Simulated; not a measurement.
# Calculated records

**Hybrid functionals on random alloy of the zinc-blende GaP-GaAs line, x = 0.625 (64 atoms)**

The cell holds 64 atoms: 32 Ga, 12 P and 20 As. Its edges and angles: a = 11.320 Å, b = 11.320 Å, c = 11.320 Å, α = 90.0°, β = 90.0°, γ = 90.0°. It derives from GaP (zinc-blende GaP-GaAs) and GaAs, repeated 2×2×2. zinc-blende GaP-GaAs: 64 atoms, 20 of 32 P sites given to As at random, cell and internal coordinates interpolated linearly between the end members (Vegard's rule); not relaxed, displaced by a Gaussian of 0.02 A. Lattice constants are starting values near those of PBE.

- method: Kohn-Sham DFT, PBE, PAW (set soft_2), plane waves (and 5 further levels or steps)
- program: unnamed code
- settings of one run: cutoff 420 eV, 1×1×1 k-mesh, fixed occupations, threads 4, repeats 1×1×1, PAW set soft 2
- cost: 7 runs, 23 min in all on 4 threads of Arm Neoverse V1, shared host (the runs of this entry)
- notes: One k-point samples the zone, so gaps and level spacings can miss the band edges. The geometry was built by rule, was displaced at random and isn’t relaxed at this level: its force components are 0.34 eV/Å r.m.s. The host structure and its lattice constant were typed by rule, without a check against the phase diagram.
- free energy per atom: -3551.0132 eV/atom
- density: 4.695 g/cm³
- pressure: 0.1425 GPa
- r.m.s. force component: 0.335 eV/Å
- spacing of highest filled and lowest empty level: 0.6064 eV
- wall time of the 6 DFT runs: 23 min

In order of size, the gap is 0.373 eV (LDA), 0.529 eV (PBEsol), 0.606 eV (PBE), 1.10 eV (r2SCAN), 1.56 eV (HSE06) and 2.22 eV (PBE0). Among the changes of functional, dispersion, potentials or spin set against this reference, functional LDA moves the forces most, by 32 meV/Å r.m.s. (9.4 %).

[Hosts, paths, dates, database ids (printed as entryN), source tags and the programs' standing remarks are cut or masked in the printed files.]
